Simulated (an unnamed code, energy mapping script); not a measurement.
# CrSe2 in the CdI2 structure: energy mapping under LDA+U (3.15 eV)

Aim: the exchange couplings of CrSe2 in the CdI2 structure from the energies of a few collinear orders, and the ordering temperature that they give.

Calculated with the unnamed code; LDA with U = 3.15 eV on Cr d, ortho-atomic projectors; plane waves, U on orthogonalised atomic orbitals unless named otherwise, collinear spin, no spin–orbit coupling.

## (1) The starting structure

The structure is trigonal, space group P-3m1 (No. 164). Conventional cell: a = 3.527 Å, b = 3.527 Å, c = 5.306 Å, α = 90.00°, β = 90.00°, γ = 120.00°. Nearest to Cr lie 6 Se at 2.49 Å. Nearest to Se lie 3 Cr at 2.49 Å. CdI2 prototype, lattice guessed from radii. Farther neighbours and most contacts between anions are not listed.

Coordinates:

```cif
data_structure
_symmetry_space_group_name_H-M 'P-3m1'
_symmetry_Int_Tables_number 164
_cell_length_a 3.5274
_cell_length_b 3.5274
_cell_length_c 5.3057
_cell_angle_alpha 90.000
_cell_angle_beta 90.000
_cell_angle_gamma 120.000
_cell_volume 57.17
loop_
_atom_site_label
_atom_site_type_symbol
_atom_site_symmetry_multiplicity
_atom_site_Wyckoff_symbol
_atom_site_fract_x
_atom_site_fract_y
_atom_site_fract_z
_atom_site_occupancy
Cr1 Cr 1 a 0.00000 0.00000 0.00000 1
Se1 Se 2 d 0.33333 0.66667 0.26930 1
```

This cell was built for the study (CdI2 prototype, lattice guessed from radii), not taken from an experiment; the compound need not form in this structure.

The cell was relaxed beforehand in the unnamed code under PBEsol with U = 3.5 eV on Cr d, ortho-atomic projectors, D3(BJ) dispersion, from parallel moments.

A Hubbard U penalises fractional filling of the shell. It raises the cost of virtual hops to the neighbours, so couplings that rest on such hops usually weaken.

## (2) Seed run in the crystal's own cell

A corrected shell can settle in several orbital fillings. One parallel run, with an occupation width a fifth wider than the orders use, therefore is to supply the occupation matrices. All orders start from them.

File input.yaml:

```yaml
crystal:
  lattice:
    - [3.527382759, 0.0, 0.0]
    - [-1.76369138, 3.054803079, 0.0]
    - [0.0, 0.0, 5.305672974]
  atoms:
    - { symbol: Cr, position: [0.0, 0.0, 0.0], spin: 3.0 }
    - { symbol: Se, position: [0.333333333, 0.666666667, 0.269304022] }
    - { symbol: Se, position: [0.666666667, 0.333333333, 0.730695978] }
magnetization:
  spin_polarized: true
kpoints:
  mp_grid: { grid: [10, 10, 6] }
hamiltonian:
  xc: lda
  hubbard:
    sites: [{ species: Cr, l: d, u_eff: 3.15 }]
    projectors: ortho-atomic
scf:
  occupations: { method: fermi_dirac, width: 0.06 }
output:
  eigenvalues: true
```

Started as:

```
$ dft run input.yaml --threads 4 --pin off --max-ram 8192MiB --backend cpu --events-out ev --progress --plain --runs-dir out
```

Numbers of over 12 decimals in the logs are rounded to 6 here.

The log of the run:

```text
Engine: dft, aarch64-unknown-linux-gnu
Pseudopotentials: kind: paw
Pseudopotential: Cr, paw, valence charge 14, recommended cutoff 420 eV (normal), Cr.paw
Pseudopotential: Se, paw, valence charge 16, recommended cutoff 420 eV (normal), Se.paw
Functional definition: SPW92
  exchange = slater_x
  correlation = pw_c
Crystal: 3 atoms, lattice volume = 57.171 Å³
Basis set: ecut = 420 eV, 1103 PW (Γ)
Bands: 30, of which v1, the nominal top of the filled ones, is band 23 counted from 1 (22 counted from 0)
Symmetry: 12 space group operations
Space group: P-3m1 (ITA 164), of the structure as read, at distance tolerance 3.9e-5 Å
Magnetic group: BNS 164.85 (UNI 1315), of the structure as read, at distance tolerance 3.9e-5 Å
k-points: 72 of 600
Non-local potential: Cr, projectors of the file, l = 0: 3, l = 1: 2, l = 2: 3, l = 3: 1
Non-local potential: Se, projectors of the file, l = 0: 2, l = 1: 2, l = 2: 3, l = 3: 1
PAW form: soft (Blöchl's): semilocal exchange-correlation on the pseudo side does not see the compensation charge
PAW frozen core: Cr, regenerated for the run's functional, and the local potential with it (the file was generated under x = pbe(κ = 0.804, μ = 0.219515), c = pbe(β = 0.066725))
PAW frozen core: Se, regenerated for the run's functional, and the local potential with it (the file was generated under x = pbe(κ = 0.804, μ = 0.219515), c = pbe(β = 0.066725))
PAW one-centre angular grid: Cr, 590 points (default); XC on 64 Gauss nodes
PAW one-centre angular grid: Se, 590 points (default); XC on 64 Gauss nodes
Initial density: superposition of atomic densities (chi_scale 0.1, normalization cell, long waves kept (reshape's long-wave potential 0.03 eV rms))
Starting moments: Σ|m| = 3 μB on 1 of 3 sites
Initial wavefunctions: pseudopotential atomic-orbital guess
Functional: x = slater, c = lda
SCF iter   1: F=—  HF=-14088.432358 eV  |F-HF|=—  |Δ(HF+E_count)|=         —  Δρ=3.12e-2 (↑3.12e-2 ↓2.54e-2)  dr2=2.10e0  dr2_m=2.05e-1  M=2.632 μB ∫|m|=3.696 μB  β_m=1.00  ethr=3.10e-3  ⟨swp⟩=5.2  Hψ=15471  notcnv=0
preconditioner: auto → Kerker (q_TF=auto, 2.631 Å⁻¹)  [metal: Δε(μ)=0.019 eV  Ē_g=9.671 eV  σ=0.060 eV  W_gap=0.08  n_scr=22 (ndim 8)  ℏωp=20.8 eV  f_vac=0.002  D(μ)=1.53/eV (n_scr^D=8)]
spin=Collinear: Kerker preconditioning applied to the charge; magnetization (m = ρ↑ − ρ↓) channel mixes plain (no charge-response kernel on spin).
SCF iter   2: F=—  HF=-14088.586833 eV  |F-HF|=—  |Δ(HF+E_count)|=   1.54e-1  Δρ=1.69e-2 (↑1.69e-2 ↓1.61e-2)  dr2=1.31e0  dr2_m=7.47e-3  M=2.541 μB ∫|m|=3.925 μB  β_m=1.00  ethr=3.10e-3  ⟨swp⟩=2.0  Hψ=6210  notcnv=0  defer=229
[...]
SCF iter  10: F=—  HF=-14088.385803 eV  |F-HF|=—  |Δ(HF+E_count)|=   7.83e-5  Δρ=1.39e-4 (↑6.55e-5 ↓1.39e-4)  dr2=2.36e-5  dr2_m=4.43e-6  M=2.560 μB ∫|m|=3.856 μB  β_m=0.92  ethr=5.72e-7  ⟨swp⟩=2.0  Hψ=7161  notcnv=0  defer=235
SCF iter  11: F=—  HF=-14088.385807 eV  |F-HF|=—  |Δ(HF+E_count)|=   4.15e-6  Δρ=2.00e-5 (↑1.69e-5 ↓2.00e-5)  dr2=2.23e-6  dr2_m=3.52e-8  M=2.560 μB ∫|m|=3.852 μB  β_m=0.96  ethr=5.14e-8  ⟨swp⟩=2.0  Hψ=4723  notcnv=0  defer=235
SCF iter  12: F=—  HF=-14088.385807 eV  |F-HF|=—  |Δ(HF+E_count)|=   2.99e-7  Δρ=8.40e-6 (↑7.33e-6 ↓8.40e-6)  dr2=3.23e-7  dr2_m=8.18e-10  M=2.559 μB ∫|m|=3.852 μB  β_m=0.98  ethr=4.86e-9  ⟨swp⟩=2.0  Hψ=4685  notcnv=0  defer=235
SCF iter  13: F=—  HF=-14088.385806 eV  |F-HF|=—  |Δ(HF+E_count)|=   1.71e-8  Δρ=1.77e-5 (↑1.77e-5 ↓5.54e-6)  dr2=4.07e-7  dr2_m=2.19e-8  M=2.560 μB ∫|m|=3.852 μB  β_m=0.99  ethr=2.17e-10  ⟨swp⟩=7.0  Hψ=13907  notcnv=0
SCF iter  14: F=-14088.385806 eV  HF=-14088.385806 eV  |F-HF|=4.42e-10  |Δ(HF+E_count)|=   4.61e-8  Δρ=7.87e-7 (↑5.27e-7 ↓7.87e-7)  dr2=1.26e-9  dr2_m=4.83e-11  M=2.559 μB ∫|m|=3.852 μB  ethr=2.17e-10  ⟨swp⟩=1.0  Hψ=9349  notcnv=0
SCF 1 converged in 14 iterations: F = -14088.385806 eV  dr2 = 1.26e-9
[...]
SCF converged after 14 iterations
Magnetization: 2.5595 μB (24.2797 up, 21.7203 down)
Absolute magnetization: 3.8199 μB (∫|ρ↑−ρ↓|, with the PAW one-centre terms)
Spin contamination: 0.4194 ħ² per cell (⟨S²⟩ above its minimum at these occupations)
Per-site moments (μB) at R_I (Å): [(2.877351, 1.026210), (-0.232220, 1.026210), (-0.232220, 1.026210)]
Free energy (F): -14088.385806 eV
Harris-Foulkes:  -14088.385806 eV  (|F-HF|=4.42e-10)
Internal energy: -14088.369508 eV  (E = F + TS)
E sigma→0 (E₀):  -14088.377657 eV
Entropy (-TS):   -0.016298 eV (-5.433 meV/atom)
Fermi energy:    10.576227 eV
--- Per-component energies (eV) ---
  E_band       = -936.788316
  E_kinetic    = 581.473085
  E_local      = -6083.017140  (includes V_loc(G=0)·N_el)
  E_nonlocal   = -1090.307527
  E_hartree    = 2925.252140
  E_xc         = -345.330357
  E_vxc        = -374.194548  (∫ρ·V_xc dr)
  E_hubbard    = 1.950932  (on-site DFT+U / exact-exchange correction)
  E_vhub       = -3.821673  (the Hubbard potential's part of the band-sum identity)
  E_paw        = -4797.995776  (= ΣΔE_a)
  E_vpaw       = 182.577127  (= ΣTr[D̂ρ^β])
  E_aug_tail   = -0.000891  (compensation charges beyond the density's cutoff)
  E_ewald      = -5285.193824
  E_core_change = 4.799849  (= ΣΔE_core)
  E_smearing   = -0.016298  (= −TS)
  E_closure    = -0.000000  (closes the sum)
  Σ components = -14088.385806   (vs F -14088.385806, Δ=0.00e0)
--- Band table (eV; the first three rows and the last of 144) ---
  k-point 0 ↑: bands = [... 19 lower, 8.6480, 8.6480, 9.0321, 11.5289, 11.5289, 12.3871, 13.0412, 13.0412, ... 3 higher]
  k-point 1 ↑: bands = [... 19 lower, 8.6414, 8.6414, 8.9779, 11.3577, 11.3577, 11.7876, 13.2577, 13.2577, ... 3 higher]
  k-point 2 ↑: bands = [... 19 lower, 8.6285, 8.6285, 8.7305, 10.7504, 11.0879, 11.0879, 13.6277, 13.6277, ... 3 higher]
  k-point 71 ↓: bands = [... 19 lower, 7.3349, 9.6985, 9.7880, 13.8896, 14.0512, 14.2860, 15.0060, 15.3281, ... 3 higher]
Occupation matrices written to <dir>
```

It took 5.1 s on 4 threads of Arm Neoverse V2, shared host; peak memory 0.5 GiB.

In the SCF lines HF is the Harris–Foulkes energy and dr2 the Hartree energy of the density residual, in eV; the loop may stop once dr2 is under the threshold and the program's other checks hold. Hψ counts applications of the Hamiltonian.

This step gave:

| Item | Value |
| --- | --- |
| final state | ferromagnetic |
| electrons in the corrected shells | 4.904 e |
| largest moment | 2.877 μB |

## (3) Order 1: parallel, cell A of 6 atoms

The parallel order is the zero of energy for this cell and mesh.

File input.yaml:

```yaml
crystal:
  lattice:
    - [-3.527382759, 0.0, 0.0]
    - [0.0, 0.0, -5.305672974]
    - [1.0e-09, -6.109606158, 0.0]
  atoms:
    - { symbol: Cr, position: [0.5, 0.0, 0.5], spin: 3.0 }
    - { symbol: Cr, position: [0.0, 0.0, 0.0], spin: 3.0 }
    - { symbol: Se, position: [0.500000001, 0.730695978, 0.166666666] }
    - { symbol: Se, position: [0.0, 0.730695978, 0.666666666] }
    - { symbol: Se, position: [0.0, 0.269304022, 0.333333334] }
    - { symbol: Se, position: [0.499999999, 0.269304022, 0.833333334] }
magnetization:
  spin_polarized: true
kpoints:
  mp_grid: { grid: [9, 6, 5] }
hamiltonian:
  xc: lda
  hubbard:
    sites:
      - { species: Cr, l: d, u_eff: 3.15 }
      - { site: 0, l: d, u_eff: 3.15, starting_ns: [{ spin: up, occupation_matrix: cr1_major }, { spin: down, occupation_matrix: cr1_minor }] }
      - { site: 1, l: d, u_eff: 3.15, starting_ns: [{ spin: up, occupation_matrix: cr1_major }, { spin: down, occupation_matrix: cr1_minor }] }
    projectors: ortho-atomic
    occupation_matrices:
      cr1_major:
        matrix:
          - [0.96, 0.0, 0.0, 0.0, 0.0]
          - [0.0, 0.705, 0.0, 0.0, -0.163]
          - [0.0, 0.0, 0.705, -0.163, 0.0]
          - [0.0, 0.0, -0.163, 0.851, 0.0]
          - [0.0, -0.163, 0.0, 0.0, 0.851]
      cr1_minor:
        matrix:
          - [0.078, 0.0, 0.0, 0.0, 0.0]
          - [0.0, 0.225, 0.0, 0.0, 0.101]
          - [0.0, 0.0, 0.225, 0.101, 0.0]
          - [0.0, 0.0, 0.101, 0.151, 0.0]
          - [0.0, 0.101, 0.0, 0.0, 0.151]
scf:
  occupations: { method: fermi_dirac, width: 0.05 }
output:
  eigenvalues: true
```

The log of the run:

```text
[...]
Crystal: 6 atoms, lattice volume = 114.342 Å³
Basis set: ecut = 420 eV, 2223 PW (Γ)
Bands: 59, of which v1, the nominal top of the filled ones, is band 46 counted from 1 (45 counted from 0)
Symmetry: 8 space group operations
[...]
k-points: 80 of 270
[...]
Starting moments: Σ|m| = 6 μB on 2 of 6 sites
[...]
SCF iter   1: F=—  HF=-28177.354142 eV  |F-HF|=—  |Δ(HF+E_count)|=         —  Δρ=3.40e-2 (↑3.40e-2 ↓2.56e-2)  dr2=3.89e0  dr2_m=4.76e-1  M=5.404 μB ∫|m|=7.081 μB  β_m=1.00  ethr=3.10e-3  ⟨swp⟩=5.8  Hψ=31235  notcnv=0  defer=28
[...]
SCF iter  17: F=-28176.765886 eV  HF=-28176.765886 eV  |F-HF|=1.61e-9  |Δ(HF+E_count)|=   2.60e-7  Δρ=9.45e-7 (↑9.45e-7 ↓3.21e-7)  dr2=2.41e-9  dr2_m=1.32e-10  M=5.130 μB ∫|m|=7.692 μB  ethr=5.41e-11  ⟨swp⟩=1.0  Hψ=26257  notcnv=0
SCF 1 converged in 17 iterations: F = -28176.765886 eV  dr2 = 2.41e-9
[...]
SCF converged after 17 iterations
an eigenvalue changed by more than its tolerance at an iteration that met the thresholds in force, so the SCF went on 2 times, its first undamped step at iteration 15: the last check found none over its tolerance
Magnetization: 5.1299 μB (48.5649 up, 43.4351 down)
Absolute magnetization: 7.6286 μB (∫|ρ↑−ρ↓|, with the PAW one-centre terms)
[...]
Per-site moments (μB) at R_I (Å): [(2.877553, 1.026210), (2.877553, 1.026210), (-0.230309, 1.026210), (-0.230309, 1.026210), (-0.230309, 1.026210), (-0.230309, 1.026210)]
Free energy (F): -28176.765886 eV
[...]
Internal energy: -28176.739963 eV  (E = F + TS)
E sigma→0 (E₀):  -28176.752924 eV
Entropy (-TS):   -0.025923 eV (-4.321 meV/atom)
Fermi energy:    10.569248 eV
[...]
--- Specified on-site occupations, and those of the state reported ---
  electrons in the specified blocks: 9.8040 specified, 9.8080 found
  site 0 (l=d) ↑: largest change of an orbital's occupation 0.0029; electrons 4.0720 specified, 4.0724 found; spectral distance 0.0009
[...]
site 0 (l=d) ↓: largest change of an orbital's occupation 0.0007; electrons 0.8300 specified, 0.8316 found; spectral distance 0.0011
[...]
--- Band table (eV; the first three rows and the last of 160) ---
  k-point 0 ↑: bands = [... 42 lower, 8.9507, 8.9792, 8.9984, 9.0328, 9.6483, 11.5266, 11.5277, 12.3873, ... 9 higher]
  k-point 1 ↑: bands = [... 42 lower, 8.5669, 8.9687, 9.0996, 9.5348, 9.8513, 10.8177, 11.2956, 11.8258, ... 9 higher]
  k-point 2 ↑: bands = [... 42 lower, 8.4437, 8.7608, 9.3827, 9.8613, 10.1464, 10.2430, 10.7663, 10.9350, ... 9 higher]
  k-point 79 ↓: bands = [... 42 lower, 10.1854, 10.1859, 12.9180, 13.0328, 14.0434, 14.0751, 14.3874, 14.4023, ... 9 higher]
Occupation matrices written to <dir>
```

Elapsed: 32 s, on 4 threads; peak memory 1.1 GiB; 2.1 min of CPU time.

Spin moment in the sphere by atom:

```
atom  spin moment in the sphere (μB)
 Cr1                            2.88
 Cr2                            2.88
 Se3                           -0.23
 Se4                           -0.23
 Se5                           -0.23
 Se6                           -0.23
```

The run ends ferromagnetic.

## (4) Run 2 (compensated +−; cell A, 6 atoms)

This order reverses 4 of the 6 neighbours at 3.53 Å, 0 of the 2 neighbours at 5.31 Å and 4 of the 6 neighbours at 6.11 Å, counted for an average magnetic atom.

Edit input.yaml of step 3 so:

```diff
@@ -7,3 +7,3 @@
     - { symbol: Cr, position: [0.5, 0.0, 0.5], spin: 3.0 }
-    - { symbol: Cr, position: [0.0, 0.0, 0.0], spin: 3.0 }
+    - { symbol: Cr, position: [0.0, 0.0, 0.0], spin: -3.0 }
     - { symbol: Se, position: [0.500000001, 0.730695978, 0.166666666] }
@@ -22,3 +22,3 @@
       - { site: 0, l: d, u_eff: 3.15, starting_ns: [{ spin: up, occupation_matrix: cr1_major }, { spin: down, occupation_matrix: cr1_minor }] }
-      - { site: 1, l: d, u_eff: 3.15, starting_ns: [{ spin: up, occupation_matrix: cr1_major }, { spin: down, occupation_matrix: cr1_minor }] }
+      - { site: 1, l: d, u_eff: 3.15, starting_ns: [{ spin: up, occupation_matrix: cr1_minor }, { spin: down, occupation_matrix: cr1_major }] }
     projectors: ortho-atomic
```

The log of the run:

```text
[...]
Crystal: 6 atoms, lattice volume = 114.342 Å³
Basis set: ecut = 420 eV, 2223 PW (Γ)
Bands: 59, of which v1, the nominal top of the filled ones, is band 46 counted from 1 (45 counted from 0)
Symmetry: 4 space group operations
[...]
k-points: 80 of 270
[...]
Starting moments: Σ|m| = 6 μB on 2 of 6 sites
Starting magnetic order: antiferromagnet; a translation exchanges its spin sublattices: spin-degenerate at every k-point
[...]
the translation (0.5, 0, 0.5) carries every atom to within crystal.symmetry.tolerance of an atom of its element with the starting moment reversed, but both spin channels are solved: the dense FFT box has an odd point count along it
SCF iter   1: F=—  HF=-28177.245167 eV  |F-HF|=—  |Δ(HF+E_count)|=         —  Δρ=2.95e-2 (↑2.95e-2 ↓2.95e-2)  dr2=3.63e0  dr2_m=4.37e-1  M=0.000 μB ∫|m|=6.729 μB  β_m=1.00  ethr=3.10e-3  ⟨swp⟩=5.2  Hψ=30137  notcnv=0  defer=124
[...]
SCF iter  15: F=-28176.660457 eV  HF=-28176.660457 eV  |F-HF|=2.39e-9  |Δ(HF+E_count)|=   5.73e-9  Δρ=8.92e-7 (↑8.92e-7 ↓7.66e-7)  dr2=1.79e-9  dr2_m=2.70e-10  M=0.000 μB ∫|m|=7.005 μB  ethr=1.09e-10  ⟨swp⟩=8.1  Hψ=26981  notcnv=0
SCF 1 converged in 15 iterations: F = -28176.660457 eV  dr2 = 1.79e-9
[...]
SCF converged after 15 iterations
Magnetization: 0.0000 μB (46.0000 up, 46.0000 down)
Absolute magnetization: 6.9992 μB (∫|ρ↑−ρ↓|, with the PAW one-centre terms)
[...]
Per-site moments (μB) at R_I (Å): [(2.867144, 1.026210), (-2.867144, 1.026210), (0.061377, 1.026210), (-0.061377, 1.026210), (-0.061377, 1.026210), (0.061377, 1.026210)]
Free energy (F): -28176.660457 eV
[...]
Internal energy: -28176.635333 eV  (E = F + TS)
E sigma→0 (E₀):  -28176.647895 eV
Entropy (-TS):   -0.025124 eV (-4.187 meV/atom)
Fermi energy:    10.654023 eV
[...]
--- Specified on-site occupations, and those of the state reported ---
  electrons in the specified blocks: 9.8040 specified, 9.7857 found
[...]
--- Band table (eV; the first three rows and the last of 160) ---
  k-point 0 ↑: bands = [... 42 lower, 9.2962, 9.7518, 11.4473, 11.4509, 12.2865, 12.5752, 12.7364, 13.1173, ... 9 higher]
  k-point 1 ↑: bands = [... 42 lower, 9.4360, 9.8174, 10.6869, 11.1336, 11.8214, 12.8750, 13.0044, 13.1223, ... 9 higher]
  k-point 2 ↑: bands = [... 42 lower, 9.5806, 10.0712, 10.2491, 10.5937, 11.0044, 13.1054, 13.1850, 13.3793, ... 9 higher]
  k-point 79 ↓: bands = [... 42 lower, 9.4651, 9.6262, 9.9510, 10.1137, 10.3123, 12.5612, 12.6744, 13.7837, ... 9 higher]
Occupation matrices written to <dir>
```

The job ended after 21 s (4 threads; peak memory 1.1 GiB).

Spin moment in the sphere by atom:

```
atom  spin moment in the sphere (μB)
 Cr1                            2.87
 Cr2                           -2.87
 Se3                            0.06
 Se4                           -0.06
 Se5                           -0.06
 Se6                            0.06
```

The run ends antiferromagnetic, 52.51 meV a magnetic atom above the parallel order of its cell (energies taken at zero occupation width, not the printed F).

## (5) Run 3 (parallel; cell B, 6 atoms)

The parallel order again, as the reference for this cell.

This run holds the same structure in another cell (b 5.306 → 3.527 Å, c 6.110 → 10.611 Å, γ 90.0 → 120.0°).

File input.yaml:

```yaml
crystal:
  lattice:
    - [3.527382759, 0.0, 0.0]
    - [-1.76369138, 3.054803079, 0.0]
    - [0.0, 0.0, 10.611345948]
  atoms:
    - { symbol: Cr, position: [0.0, 0.0, 0.0], spin: 3.0 }
    - { symbol: Cr, position: [0.0, 0.0, 0.5], spin: 3.0 }
    - { symbol: Se, position: [0.333333333, 0.666666667, 0.134652011] }
    - { symbol: Se, position: [0.333333333, 0.666666667, 0.634652011] }
    - { symbol: Se, position: [0.666666667, 0.333333333, 0.365347989] }
    - { symbol: Se, position: [0.666666667, 0.333333333, 0.865347989] }
magnetization:
  spin_polarized: true
kpoints:
  mp_grid: { grid: [10, 10, 3] }
hamiltonian:
  xc: lda
  hubbard:
    sites:
      - { species: Cr, l: d, u_eff: 3.15 }
      - { site: 0, l: d, u_eff: 3.15, starting_ns: [{ spin: up, occupation_matrix: cr1_major }, { spin: down, occupation_matrix: cr1_minor }] }
      - { site: 1, l: d, u_eff: 3.15, starting_ns: [{ spin: up, occupation_matrix: cr1_major }, { spin: down, occupation_matrix: cr1_minor }] }
    projectors: ortho-atomic
    occupation_matrices:
      cr1_major:
        matrix:
          - [0.96, 0.0, 0.0, 0.0, 0.0]
          - [0.0, 0.705, 0.0, 0.0, -0.163]
          - [0.0, 0.0, 0.705, -0.163, 0.0]
          - [0.0, 0.0, -0.163, 0.851, 0.0]
          - [0.0, -0.163, 0.0, 0.0, 0.851]
      cr1_minor:
        matrix:
          - [0.078, 0.0, 0.0, 0.0, 0.0]
          - [0.0, 0.225, 0.0, 0.0, 0.101]
          - [0.0, 0.0, 0.225, 0.101, 0.0]
          - [0.0, 0.0, 0.101, 0.151, 0.0]
          - [0.0, 0.101, 0.0, 0.0, 0.151]
scf:
  occupations: { method: fermi_dirac, width: 0.05 }
output:
  eigenvalues: true
```

The log of the run:

```text
[...]
Crystal: 6 atoms, lattice volume = 114.342 Å³
Basis set: ecut = 420 eV, 2237 PW (Γ)
Bands: 59, of which v1, the nominal top of the filled ones, is band 46 counted from 1 (45 counted from 0)
Symmetry: 24 space group operations
[...]
k-points: 36 of 300
[...]
Starting moments: Σ|m| = 6 μB on 2 of 6 sites
[...]
k-point 1 ↑: bands = [... 42 lower, 8.7306, 8.9782, 10.7504, 11.0882, 11.0882, 11.3580, 11.3580, 11.7875, ... 9 higher]
  k-point 2 ↑: bands = [... 42 lower, 8.9458, 8.9686, 9.6559, 10.8187, 11.0081, 11.2984, 11.3834, 11.8258, ... 9 higher]
  k-point 35 ↓: bands = [... 42 lower, 9.3641, 9.6105, 13.8421, 13.8720, 13.9593, 14.0170, 14.2873, 14.2902, ... 9 higher]
Occupation matrices written to <dir>
[key lines of the parts left out:]
SCF converged after 14 iterations
Magnetization: 5.1156 μB (48.5578 up, 43.4422 down)
Free energy (F): -28176.766693 eV
Fermi energy:    10.575801 eV
```

The job ended after 9.9 s (4 threads; peak memory 0.73 GiB; 38 s of CPU time).

The run ends ferromagnetic. For each magnetic atom its energy differs from the parallel run of the first cell by -1.38 meV, an error that one common reference would have brought in.

(Continued in part 2 of 2.)

[Logs and program files are shortened in this print: banners, set-up blocks, solver, clock and traceback lines can be left out without a mark of their own.]

[Logs are printed without paths, hosts, clocks, repeated set-up lines and the standing remarks that a program may print on its own settings, such as how far it seeks lower states.]

[Hosts, paths, dates, database ids (printed as entryN), source tags and the programs' standing remarks are cut or masked in the printed files.]

[Where a cell is said to come from a database of computed structures, the database is the Materials Project.]
